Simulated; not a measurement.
**Ca on Ti(0001): change of the work function**

How does Ca on the top site change the work function of Ti(0001) as the layer fills?

Method: plane-wave DFT, PBE, built-in PAW, in the first sound run; inputs show where later runs differ.

### Step 1. The starting structure

The cell holds 4 atoms: 4 Ti. Its edges and angles: a = 2.950 Å, b = 2.950 Å, c = 25.027 Å, α = 90.0°, β = 90.0°, γ = 60.0°. Vacuum lies along c.

### Step 2. The clean slab

The bare slab comes first, as the zero from which every change is counted. The two lowest layers are held at bulk places and the upper ones relax. The dipole correction removes the false field that a one-sided slab makes across the periodic vacuum, so each face gets a flat vacuum level of its own.

Contents of input.yaml:

```yaml
crystal:
  lattice:
    - [2.95, 0.0, 0.0]
    - [1.475, 2.5547749412, 0.0]
    - [0.0, 0.0, 25.0269]
  atoms:
    - { symbol: Ti, position: [0.6666666667, 0.6666666667, 0.3596130564] }
    - { symbol: Ti, position: [0.0, 0.0, 0.4532043521] }
    - { symbol: Ti, position: [0.6666666667, 0.6666666667, 0.5467956479] }
    - { symbol: Ti, position: [0.0, 0.0, 0.6403869436] }
kpoints:
  mp_grid: { grid: [12, 12, 1] }
hamiltonian:
  xc: pbe
scf:
  occupations: { method: fermi_dirac, width: 0.1 }
  convergence: { dr2_threshold: 1.0e-08 }
efield:
  axis: 3
  dipole_correction: true
  ramp_position: 0.97
  ramp_width: 0.06
relax:
  f_tol: 0.02
  max_steps: 60
  constraints: [{ sites: [0, 1] }]
output:
  write_potential: true
  write_density: true
  volumetric_format: npy
```

On the command line:

```bash
$ dft run input.yaml --threads 8 --pin off --max-ram 12288MiB --backend cpu --events-out ev --progress --plain --runs-dir out
```

Numbers of over 12 decimals in the logs are rounded to 6 here.

The log of the run:

```text
Engine: dft, x86_64-unknown-linux-gnu
Pseudopotentials: kind: paw
Pseudopotential: Ti, paw, valence charge 12, recommended cutoff 420 eV (normal), Ti.paw
Functional definition: PBE
  parameter kappa = 0.804
  parameter beta = 0.066725
  exchange = pbe_x(kappa = kappa, mu = beta*pi^2/3)
  correlation = pbe_c(beta = beta)
Crystal: 4 atoms, lattice volume = 188.617 Å³
Basis set: ecut = 420 eV, 3611 PW (Γ), exchange–correlation on 40×40×360 points (8 copies of the dense FFT grid, shifted against one another)
Bands: 29, of which v1, the nominal top of the filled ones, is band 24 counted from 1 (23 counted from 0)
Symmetry: 6 space group operations
k-points: 19 of 144 (time reversal used)
Non-local potential: Ti, projectors of the file, l = 0: 3, l = 1: 2, l = 2: 3, l = 3: 1
PAW form: soft (Blöchl's): semilocal exchange-correlation on the pseudo side does not see the compensation charge
PAW one-centre angular grid: Ti, 590 points (default); XC on 64 Gauss nodes
Initial density: superposition of atomic densities (neutral atoms: chi_scale 0, normalization atom), corrected by the library's trained network
Initial wavefunctions: pseudopotential atomic-orbital guess
Functional: x = pbe(κ = 0.804, μ = 0.219515), c = pbe(β = 0.066725)
SCF iter   1: F=—  HF=-9996.827743 eV  |F-HF|=—  |Δ(HF+E_count)|=         —  Δρ=6.22e-3  dr2=3.89e-1  ethr=1.77e-3  p=0.000 e·Å  D=1.55e-13 V/Å  ΔV_dip=-0.00 eV  dr2_dipole=9.47e-6  V_vac-E_F(+/−)=4.09/4.09 eV  ⟨swp⟩=7.0  Hψ=5629  notcnv=0
efield: sawtooth ramp at fractional position 0.9700 (set: `efield.ramp_position`, or a place that a band, a saddle search or an elastic batch's reference lends), width 0.0600; the density the first Hamiltonian is built on has a dipole p = 0.000 e·Å; the dipole correction subtracts the counter field D = 1.55e-13 V/Å, which shifts the + side's vacuum level by -0.00 eV against the − side's; the planar-averaged density in the ramp window peaks in size at 3.0e-5 e/Å³
automatic band count: the SCF goes on with 34 bands, as 29 were too few: the levels above may hold too much charge
preconditioner: auto → LDOS  [metal: Δε(μ)=0.033 eV  Ē_g=2.762 eV  σ=0.100 eV  W_gap=0.08  n_scr=16 (ndim 8)  ℏωp=10.8 eV  f_vac=0.550  D(μ)=8.41/eV (n_scr^D=88)  β→1.0]
SCF iter   2: F=—  HF=-9996.820566 eV  |F-HF|=—  |Δ(HF+E_count)|=   7.18e-3  Δρ=2.07e-3  dr2=1.66e-2  ethr=8.11e-4  p=-0.000 e·Å  D=-3.83e-5 V/Å  ΔV_dip=0.00 eV  dr2_dipole=2.48e-6  V_vac-E_F(+/−)=4.36/4.36 eV  ⟨swp⟩=1.9  Hψ=850  notcnv=0
SCF iter   3: F=—  HF=-9996.820325 eV  |F-HF|=—  |Δ(HF+E_count)|=   2.42e-4  Δρ=7.15e-4  dr2=2.59e-3  ethr=3.45e-5  p=-0.000 e·Å  D=-4.47e-5 V/Å  ΔV_dip=0.00 eV  dr2_dipole=9.95e-8  V_vac-E_F(+/−)=4.36/4.36 eV  ⟨swp⟩=2.1  Hψ=828  notcnv=0
SCF iter   4: F=—  HF=-9996.820198 eV  |F-HF|=—  |Δ(HF+E_count)|=   1.26e-4  Δρ=1.83e-4  dr2=7.43e-5  ethr=5.40e-6  p=-0.000 e·Å  D=-7.22e-6 V/Å  ΔV_dip=0.00 eV  dr2_dipole=6.13e-7  V_vac-E_F(+/−)=4.39/4.39 eV  ⟨swp⟩=2.0  Hψ=788  notcnv=0
SCF iter   5: F=—  HF=-9996.820297 eV  |F-HF|=—  |Δ(HF+E_count)|=   9.83e-5  Δρ=1.05e-4  dr2=4.27e-5  ethr=1.55e-7  p=-0.000 e·Å  D=-6.01e-6 V/Å  ΔV_dip=0.00 eV  dr2_dipole=2.19e-9  V_vac-E_F(+/−)=4.40/4.40 eV  ⟨swp⟩=3.4  Hψ=1270  notcnv=0
SCF iter   6: F=—  HF=-9996.820298 eV  |F-HF|=—  |Δ(HF+E_count)|=   1.46e-6  Δρ=3.45e-5  dr2=6.91e-6  ethr=8.90e-8  p=0.000 e·Å  D=5.35e-6 V/Å  ΔV_dip=-0.00 eV  dr2_dipole=7.05e-12  V_vac-E_F(+/−)=4.41/4.41 eV  ⟨swp⟩=2.2  Hψ=859  notcnv=0
SCF iter   7: F=—  HF=-9996.820326 eV  |F-HF|=—  |Δ(HF+E_count)|=   2.75e-5  Δρ=9.74e-6  dr2=2.32e-7  ethr=1.44e-8  p=0.000 e·Å  D=4.35e-6 V/Å  ΔV_dip=-0.00 eV  dr2_dipole=2.38e-10  V_vac-E_F(+/−)=4.41/4.41 eV  ⟨swp⟩=1.5  Hψ=670  notcnv=0
SCF iter   8: F=—  HF=-9996.820326 eV  |F-HF|=—  |Δ(HF+E_count)|=   3.11e-7  Δρ=4.96e-6  dr2=7.05e-8  ethr=4.82e-10  p=0.000 e·Å  D=3.41e-6 V/Å  ΔV_dip=-0.00 eV  dr2_dipole=1.55e-11  V_vac-E_F(+/−)=4.41/4.41 eV  ⟨swp⟩=3.0  Hψ=1246  notcnv=0
SCF iter   9: F=-9996.820326 eV  HF=-9996.820326 eV  |F-HF|=4.68e-9  |Δ(HF+E_count)|=   1.10e-8  Δρ=1.31e-6  dr2=3.16e-9  ethr=2.08e-11  p=0.000 e·Å  D=1.86e-6 V/Å  ΔV_dip=-0.00 eV  dr2_dipole=2.66e-11  V_vac-E_F(+/−)=4.41/4.41 eV  ⟨swp⟩=7.9  Hψ=4137  notcnv=0
SCF 1 converged in 9 iterations: F = -9996.820326 eV  dr2 = 3.16e-9
  greatest PAW one-centre occupation: 0.999 electrons in one spin orbital (limit 2), on the Ti atom at site 2 (counted from 0), in its partial waves of l = 0
relax step   1: F+E_penalty+E_count = -9996.82032589 eV  Δ(F+E_penalty+E_count) = +0.000e0 eV  max|allowed force component| = 6.136e-1 eV/Å  Δτ_max = 0.0000 Å  (9 SCF iters, accepted)
Bands: 34, of which v1, the nominal top of the filled ones, is band 24 counted from 1 (23 counted from 0)
Initial density: handed on by an earlier stage of this run
Initial wavefunctions: those handed on with the density
SCF iter   1: F=—  HF=-9997.020720 eV  |F-HF|=—  |Δ(HF+E_count)|=         —  Δρ=1.54e-2  dr2=3.23e0  ethr=3.10e-3  p=0.000 e·Å  D=6.89e-7 V/Å  ΔV_dip=-0.00 eV  dr2_dipole=2.03e-1  V_vac-E_F(+/−)=4.45/4.45 eV  ⟨swp⟩=4.8  Hψ=1854  notcnv=0
efield: sawtooth ramp at fractional position 0.9700 (set: `efield.ramp_position`, or a place that a band, a saddle search or an elastic batch's reference lends), width 0.0600; the density the first Hamiltonian is built on has a dipole p = 0.000 e·Å; the dipole correction subtracts the counter field D = 6.89e-7 V/Å, which shifts the + side's vacuum level by -0.00 eV against the − side's; the planar-averaged density in the ramp window peaks in size at 8.7e-6 e/Å³
preconditioner: auto → LDOS  [metal: Δε(μ)=0.006 eV  Ē_g=2.864 eV  σ=0.100 eV  W_gap=0.02  n_scr=16 (ndim 8)  ℏωp=10.8 eV  f_vac=0.560  D(μ)=7.32/eV (n_scr^D=62)  β→1.0]
SCF iter   2: F=—  HF=-9996.896708 eV  |F-HF|=—  |Δ(HF+E_count)|=   1.24e-1  Δρ=7.26e-3  dr2=5.18e-1  ethr=3.10e-3  p=0.018 e·Å  D=1.74e-2 V/Å  ΔV_dip=-0.44 eV  dr2_dipole=8.81e-2  V_vac-E_F(+/−)=4.00/4.43 eV  ⟨swp⟩=2.1  Hψ=1128  notcnv=0
SCF iter   3: F=—  HF=-9996.864920 eV  |F-HF|=—  |Δ(HF+E_count)|=   3.18e-2  Δρ=2.42e-3  dr2=6.44e-2  ethr=1.08e-3  p=0.007 e·Å  D=6.93e-3 V/Å  ΔV_dip=-0.17 eV  dr2_dipole=1.04e-2  V_vac-E_F(+/−)=4.26/4.43 eV  ⟨swp⟩=2.1  Hψ=988  notcnv=0
SCF iter   4: F=—  HF=-9996.859777 eV  |F-HF|=—  |Δ(HF+E_count)|=   5.14e-3  Δρ=9.85e-4  dr2=8.07e-3  ethr=1.34e-4  p=0.007 e·Å  D=6.69e-3 V/Å  ΔV_dip=-0.17 eV  dr2_dipole=2.47e-3  V_vac-E_F(+/−)=4.26/4.43 eV  ⟨swp⟩=2.1  Hψ=974  notcnv=0
SCF iter   5: F=—  HF=-9996.859573 eV  |F-HF|=—  |Δ(HF+E_count)|=   2.04e-4  Δρ=1.72e-4  dr2=9.56e-5  ethr=1.68e-5  p=0.006 e·Å  D=5.68e-3 V/Å  ΔV_dip=-0.14 eV  dr2_dipole=1.68e-5  V_vac-E_F(+/−)=4.29/4.43 eV  ⟨swp⟩=1.9  Hψ=759  notcnv=0
SCF iter   6: F=—  HF=-9996.859600 eV  |F-HF|=—  |Δ(HF+E_count)|=   2.68e-5  Δρ=9.00e-5  dr2=6.59e-5  ethr=1.99e-7  p=0.005 e·Å  D=5.13e-3 V/Å  ΔV_dip=-0.13 eV  dr2_dipole=5.10e-6  V_vac-E_F(+/−)=4.30/4.43 eV  ⟨swp⟩=2.3  Hψ=888  notcnv=0
SCF iter   7: F=—  HF=-9996.859608 eV  |F-HF|=—  |Δ(HF+E_count)|=   8.49e-6  Δρ=5.04e-5  dr2=8.15e-6  ethr=1.37e-7  p=0.005 e·Å  D=4.68e-3 V/Å  ΔV_dip=-0.12 eV  dr2_dipole=1.86e-6  V_vac-E_F(+/−)=4.31/4.43 eV  ⟨swp⟩=1.7  Hψ=678  notcnv=0
SCF iter   8: F=—  HF=-9996.859637 eV  |F-HF|=—  |Δ(HF+E_count)|=   2.93e-5  Δρ=1.65e-5  dr2=1.25e-6  ethr=1.70e-8  p=0.005 e·Å  D=4.37e-3 V/Å  ΔV_dip=-0.11 eV  dr2_dipole=3.62e-8  V_vac-E_F(+/−)=4.32/4.43 eV  ⟨swp⟩=2.5  Hψ=1020  notcnv=0
SCF iter   9: F=—  HF=-9996.859637 eV  |F-HF|=—  |Δ(HF+E_count)|=   1.31e-7  Δρ=6.35e-6  dr2=1.44e-7  ethr=2.60e-9  p=0.004 e·Å  D=4.27e-3 V/Å  ΔV_dip=-0.11 eV  dr2_dipole=6.30e-9  V_vac-E_F(+/−)=4.32/4.43 eV  ⟨swp⟩=2.1  Hψ=814  notcnv=0
SCF iter  10: F=—  HF=-9996.859637 eV  |F-HF|=—  |Δ(HF+E_count)|=   2.22e-8  Δρ=1.77e-6  dr2=1.73e-8  ethr=3.01e-10  p=0.004 e·Å  D=4.25e-3 V/Å  ΔV_dip=-0.11 eV  dr2_dipole=1.57e-9  V_vac-E_F(+/−)=4.32/4.43 eV  ⟨swp⟩=2.6  Hψ=940  notcnv=0
SCF iter  11: F=-9996.859638 eV  HF=-9996.859638 eV  |F-HF|=7.42e-10  |Δ(HF+E_count)|=   7.39e-9  Δρ=6.04e-7  dr2=2.40e-9  ethr=2.08e-11  p=0.004 e·Å  D=4.24e-3 V/Å  ΔV_dip=-0.11 eV  dr2_dipole=4.80e-10  V_vac-E_F(+/−)=4.32/4.43 eV  ⟨swp⟩=9.3  Hψ=3722  notcnv=0
SCF 2 converged in 11 iterations: F = -9996.859638 eV  dr2 = 2.40e-9
  greatest PAW one-centre occupation: 0.999 electrons in one spin orbital (limit 2), on the Ti atom at site 1 (counted from 0), in its partial waves of l = 0
relax step   2: F+E_penalty+E_count = -9996.85963751 eV  Δ(F+E_penalty+E_count) = -3.931e-2 eV  max|allowed force component| = 4.318e-1 eV/Å  Δτ_max = 0.1956 Å  (11 SCF iters, accepted)
iter 1 solved again at ethr=1.59e-3 eV; its pass at ethr=3.10e-3 eV (dr2=7.66e-1 eV) is discarded
SCF iter   1: F=—  HF=-9996.908498 eV  |F-HF|=—  |Δ(HF+E_count)|=         —  Δρ=7.69e-3  dr2=8.62e-1  ethr=1.59e-3  p=0.004 e·Å  D=4.24e-3 V/Å  ΔV_dip=-0.11 eV  dr2_dipole=4.10e-2  V_vac-E_F(+/−)=4.31/4.42 eV  ⟨swp⟩=1.0  Hψ=2302  notcnv=0
efield: sawtooth ramp at fractional position 0.9700 (set: `efield.ramp_position`, or a place that a band, a saddle search or an elastic batch's reference lends), width 0.0600; the density the first Hamiltonian is built on has a dipole p = 0.004 e·Å; the dipole correction subtracts the counter field D = 4.24e-3 V/Å, which shifts the + side's vacuum level by -0.11 eV against the − side's; the planar-averaged density in the ramp window peaks in size at 7.3e-6 e/Å³
preconditioner: auto → LDOS  [metal: Δε(μ)=0.012 eV  Ē_g=2.791 eV  σ=0.100 eV  W_gap=0.03  n_scr=16 (ndim 8)  ℏωp=10.8 eV  f_vac=0.555  D(μ)=7.84/eV (n_scr^D=74)  β→1.0]
SCF iter   2: F=—  HF=-9996.881429 eV  |F-HF|=—  |Δ(HF+E_count)|=   2.71e-2  Δρ=3.90e-3  dr2=1.36e-1  ethr=1.59e-3  p=-0.001 e·Å  D=-1.03e-3 V/Å  ΔV_dip=0.03 eV  dr2_dipole=2.98e-5  V_vac-E_F(+/−)=4.46/4.44 eV  ⟨swp⟩=2.1  Hψ=803  notcnv=0
SCF iter   3: F=—  HF=-9996.876845 eV  |F-HF|=—  |Δ(HF+E_count)|=   4.58e-3  Δρ=1.02e-3  dr2=7.96e-3  ethr=2.84e-4  p=0.001 e·Å  D=1.33e-3 V/Å  ΔV_dip=-0.03 eV  dr2_dipole=4.47e-4  V_vac-E_F(+/−)=4.39/4.43 eV  ⟨swp⟩=2.0  Hψ=893  notcnv=0
SCF iter   4: F=—  HF=-9996.876302 eV  |F-HF|=—  |Δ(HF+E_count)|=   5.43e-4  Δρ=2.15e-4  dr2=1.88e-4  ethr=1.66e-5  p=0.001 e·Å  D=1.32e-3 V/Å  ΔV_dip=-0.03 eV  dr2_dipole=4.33e-5  V_vac-E_F(+/−)=4.39/4.43 eV  ⟨swp⟩=2.0  Hψ=779  notcnv=0
SCF iter   5: F=—  HF=-9996.876324 eV  |F-HF|=—  |Δ(HF+E_count)|=   2.20e-5  Δρ=8.59e-5  dr2=4.19e-5  ethr=3.92e-7  p=0.002 e·Å  D=1.54e-3 V/Å  ΔV_dip=-0.04 eV  dr2_dipole=6.00e-6  V_vac-E_F(+/−)=4.39/4.42 eV  ⟨swp⟩=2.3  Hψ=962  notcnv=0
SCF iter   6: F=—  HF=-9996.876353 eV  |F-HF|=—  |Δ(HF+E_count)|=   2.92e-5  Δρ=3.19e-5  dr2=6.27e-6  ethr=8.73e-8  p=0.002 e·Å  D=1.75e-3 V/Å  ΔV_dip=-0.04 eV  dr2_dipole=2.47e-7  V_vac-E_F(+/−)=4.38/4.42 eV  ⟨swp⟩=2.0  Hψ=789  notcnv=0
SCF iter   7: F=—  HF=-9996.876383 eV  |F-HF|=—  |Δ(HF+E_count)|=   3.03e-5  Δρ=1.32e-5  dr2=9.86e-7  ethr=1.31e-8  p=0.002 e·Å  D=1.88e-3 V/Å  ΔV_dip=-0.05 eV  dr2_dipole=1.34e-7  V_vac-E_F(+/−)=4.38/4.42 eV  ⟨swp⟩=2.1  Hψ=797  notcnv=0
SCF iter   8: F=—  HF=-9996.876384 eV  |F-HF|=—  |Δ(HF+E_count)|=   1.86e-7  Δρ=5.15e-6  dr2=2.27e-7  ethr=2.05e-9  p=0.002 e·Å  D=1.96e-3 V/Å  ΔV_dip=-0.05 eV  dr2_dipole=1.80e-8  V_vac-E_F(+/−)=4.37/4.42 eV  ⟨swp⟩=2.0  Hψ=828  notcnv=0
SCF iter   9: F=-9996.876384 eV  HF=-9996.876384 eV  |F-HF|=5.98e-9  |Δ(HF+E_count)|=   1.34e-8  Δρ=1.62e-6  dr2=7.65e-9  ethr=2.08e-11  p=0.002 e·Å  D=1.99e-3 V/Å  ΔV_dip=-0.05 eV  dr2_dipole=3.67e-10  V_vac-E_F(+/−)=4.37/4.42 eV  ⟨swp⟩=8.6  Hψ=4541  notcnv=0
SCF 3 converged in 9 iterations: F = -9996.876384 eV  dr2 = 7.65e-9
relax step   3: F+E_penalty+E_count = -9996.87638356 eV  Δ(F+E_penalty+E_count) = -1.675e-2 eV  max|allowed force component| = 1.190e-2 eV/Å  Δτ_max = 0.0899 Å  (9 SCF iters, accepted)
NSCF: frozen V_eff on 19 k-points
the band table was solved once a step of the walk had ended and its energy, with any forces and stress, was formed, with the checks that follow a solve (2893 applications of the Hamiltonian). They found nothing against the state; the energy, forces and stress were not computed again (output.eigenvalues in the input reference)
WARN: The input density's exchange-correlation potential varies sharply where the density is thin. Do not read a vacuum level from v_tot or v_xc, or from such a field of the output density. On a cell that repeats whose density bears no net charge and no dipole along the vacuum's axis use v_es (v_loc + v_h of the components); under efield.dipole_correction with no amplitude use v_es + v_field, which holds any external [...]
SCF converged after 9 iterations
Free energy (F): -9996.876384 eV
Harris-Foulkes:  -9996.876384 eV  (|F-HF|=5.98e-9)
Internal energy: -9996.623465 eV  (E = F + TS)
E sigma→0 (E₀):  -9996.749924 eV
Entropy (-TS):   -0.252919 eV (-63.230 meV/atom)
Fermi energy:    2.290332 eV
Dipole field:    D = 0.002018 V/Å  (p = 0.002103 e·Å, saw-weighted, corrected)
Work function:   Φ+ = 4.3729 eV   Φ− = 4.4234 eV
Levels:          The Fermi level and band energies are counted from a zero that moves with the ramp; work functions are not
--- Per-component energies (eV) ---
  E_band       = -1160.708069
  E_kinetic    = 1085.706678
  E_local      = -50168.130298  (includes V_loc(G=0)·N_el)
  E_nonlocal   = 34.277154
  E_hartree    = 24527.750852
  E_xc         = -386.964371
  E_vxc        = -483.802244  (∫ρ·V_xc dr)
  E_paw        = -4190.770095  (= ΣΔE_a)
  E_vpaw       = -684.249598  (= ΣTr[D̂ρ^β])
  E_aug_tail   = 0.000492  (compensation charges beyond the density's cutoff)
  E_efield     = 0.000002  (sawtooth field / dipole correction)
  E_vefield    = 0.000915  (∫n·V_field dr)
  E_ewald      = 19101.506122
  E_smearing   = -0.252919  (= −TS)
  E_closure    = 0.000000  (closes the sum)
  Σ components = -9996.876384   (vs F -9996.876384, Δ=0.00e0)
--- Forces (eV/Å), atoms counted from 1 ---
  atom   1  Ti    -0.00000000     0.00000000     0.60717119
  atom   2  Ti    -0.00000000    -0.00000000    -0.58698473
  atom   3  Ti    -0.00000000     0.00000000    -0.00824517
  atom   4  Ti    -0.00000000    -0.00000000    -0.01190271
  max |Σ_I F_I| component: 3.86e-5 eV/Å
--- Band table (eV; the first three rows and the last of 19) ---
  k-point 0: bands = [... 20 lower, 2.0512, 2.2819, 2.7160, 2.7943, 2.9364, 2.9364, 3.0094, 3.0094, ... 6 higher]
  k-point 1: bands = [... 20 lower, 1.9894, 2.2496, 2.5399, 2.6448, 2.8456, 2.9373, 3.0405, 3.0898, ... 6 higher]
  k-point 2: bands = [... 20 lower, 1.7486, 2.0197, 2.1514, 2.4575, 2.5617, 2.7274, 3.0024, 3.2370, ... 6 higher]
  k-point 18: bands = [... 20 lower, 1.1279, 1.5089, 1.5929, 2.2386, 2.2466, 2.3803, 2.4174, 2.5706, ... 6 higher]
--- Relaxed structure (3 steps of the walk, 3 accepted, 0 SCFs on fresh bases) ---
  F+E_penalty+E_count = -9996.87638356 eV   max|allowed force component| = 1.190e-2 eV/Å
  atoms:
    - { symbol: Ti, position: [0.666667, 0.666667, 0.3596130564] }
    - { symbol: Ti, position: [0.0, 0.0, 0.4532043521] }
    - { symbol: Ti, position: [0.666667, 0.666667, 0.549513] }
    - { symbol: Ti, position: [0, 0, 0.636167] }
```

It took 4.9 s on 8 threads of Intel Xeon Platinum 8223CL at 3.00GHz (Skylake/Cascade Lake), shared host; peak memory 0.67 GiB.

The steps of the relaxation:

```
step  energy less that of the first step (eV)  largest force component (eV/Å)
   1                                   0.0000                          0.6136
   2                                  -0.0393                          0.4318
   3                                  -0.0561                          0.0119
```

Forces are held to the 6 operations that the run works with; a distortion that breaks them can't arise in this run.

The atoms that moved most (Å):

```
atom     dx     dy      dz  length
 Ti4  0.000  0.000  -0.106   0.106
 Ti3  0.000  0.000   0.068   0.068
```

The relaxed structure:

```xyz
4
Lattice="2.9500 0.0000 0.0000 1.4750 2.5548 0.0000 0.0000 0.0000 25.0269" Properties=species:S:1:pos:R:3
Ti    2.9500    1.7032    9.0000
Ti    0.0000    0.0000   11.3423
Ti    2.9500    1.7032   13.7526
Ti    0.0000    0.0000   15.9213
```

Numbers from this step:

```yaml
energy_at_zero_smearing: -9996.7499 eV
work_function_upper_face: 4.373 eV
work_function_lower_face: 4.423 eV
dipole_along_the_normal: 0.002103 e·Å
step_between_the_vacuum_levels: -0.05050 eV
```

Running mean over 2.342 Å of the planar mean; the ramp of the sawtooth is left out. Table of electron's electrostatic potential energy less the Fermi level by z:

```
z (Å)  electron's electrostatic potential energy less the Fermi level (eV)
  3.5                                                                 4.42
  4.0                                                                 4.42
  4.5                                                                 4.42
  5.0                                                                 4.40
  5.5                                                                 4.36
  6.0                                                                 4.24
  6.5                                                                 3.89
  7.0                                                                 2.89
  7.5                                                                0.393
  8.0                                                                -3.13
  8.5                                                                -5.88
  9.0                                                                -6.74
  9.5                                                                -6.71
 10.0                                                                -6.59
 10.5                                                                -6.56
 11.0                                                                -6.58
 11.5                                                                -6.56
 12.0                                                                -6.38
 12.5                                                                -6.24
 13.0                                                                -6.32
 13.5                                                                -6.57
 14.0                                                                -6.94
 14.5                                                                -7.53
 15.0                                                                -7.68
 15.5                                                                -7.32
 16.0                                                                -6.81
 16.5                                                                -5.57
 17.0                                                                -2.61
 17.5                                                                0.849
 18.0                                                                 3.07
 18.5                                                                 3.92
 19.0                                                                 4.22
 19.5                                                                 4.32
 20.0                                                                 4.36
 20.5                                                                 4.37
 21.0                                                                 4.37
 21.5                                                                 4.37
```

The relaxation took 3 steps and lowered the energy by 0.056 eV; the largest force on the free atoms ends at 0.012 eV/Å.

The work function of the upper face is 4.37 eV.

[end of part 1 of 6]

[Logs are printed without paths, hosts, clocks, repeated set-up lines and the standing remarks that a program may print on its own settings, such as how far it seeks lower states.]

[Hosts, paths, dates, database ids (printed as entryN), source tags and the programs' standing remarks are cut or masked in the printed files.]

[Maps of the electrostatic potential energy from the program leave out the sawtooth potential of an applied field or a dipole correction, so their vacuum need not be flat; planar profiles and work functions include it.]
